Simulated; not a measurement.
Records of electronic-structure calculations.

```xyz
4
Lattice="3.134 0.000 0.000 -1.567 2.714 0.000 0.000 0.000 35.934" Properties=species:S:1:pos:R:3 subject="The honeycomb AlN bilayer (AB) between two gates" method="plane-wave DFT, PBE-D3(BJ), built-in PAW (and 2 further levels or steps)" program="unnamed code" settings_of_one_run="cutoff 420 eV, 30×30×1 k-mesh, smearing width 0.02585 eV, 2 layers, stack honeycomb AlN bilayer (AB), gates two, opposite, displacement field 0, PAW set soft 2, distance from the layer to a gate 5 Å" cost="9 runs, 13 min in all on 2 threads of Arm Neoverse N1, shared host (the runs of this entry)" notes="The program’s warnings: xc potential rough in thin density." gap_with_uncharged_gates="2.74 eV" electrostatic_distance_between_the_gates="7.82 Å" geometric_distance_between_the_gates="12.7 Å" gap_at_3p62_v_nm="2.60 eV"
N     1.567    0.905   16.600
Al    0.000    1.809   16.636
N     0.000    0.000   19.334
Al    1.567    0.905   19.255
```

[Logs are printed without paths, hosts, clocks, repeated set-up lines and the standing remarks that a program may print on its own settings, such as how far it seeks lower states.]

[Hosts, paths, dates, database ids (printed as entryN), source tags and the programs' standing remarks are cut or masked in the printed files.]

[Maps of the electrostatic potential energy from the program leave out the sawtooth potential of an applied field or a dipole correction, so their vacuum need not be flat; planar profiles and work functions include it.]
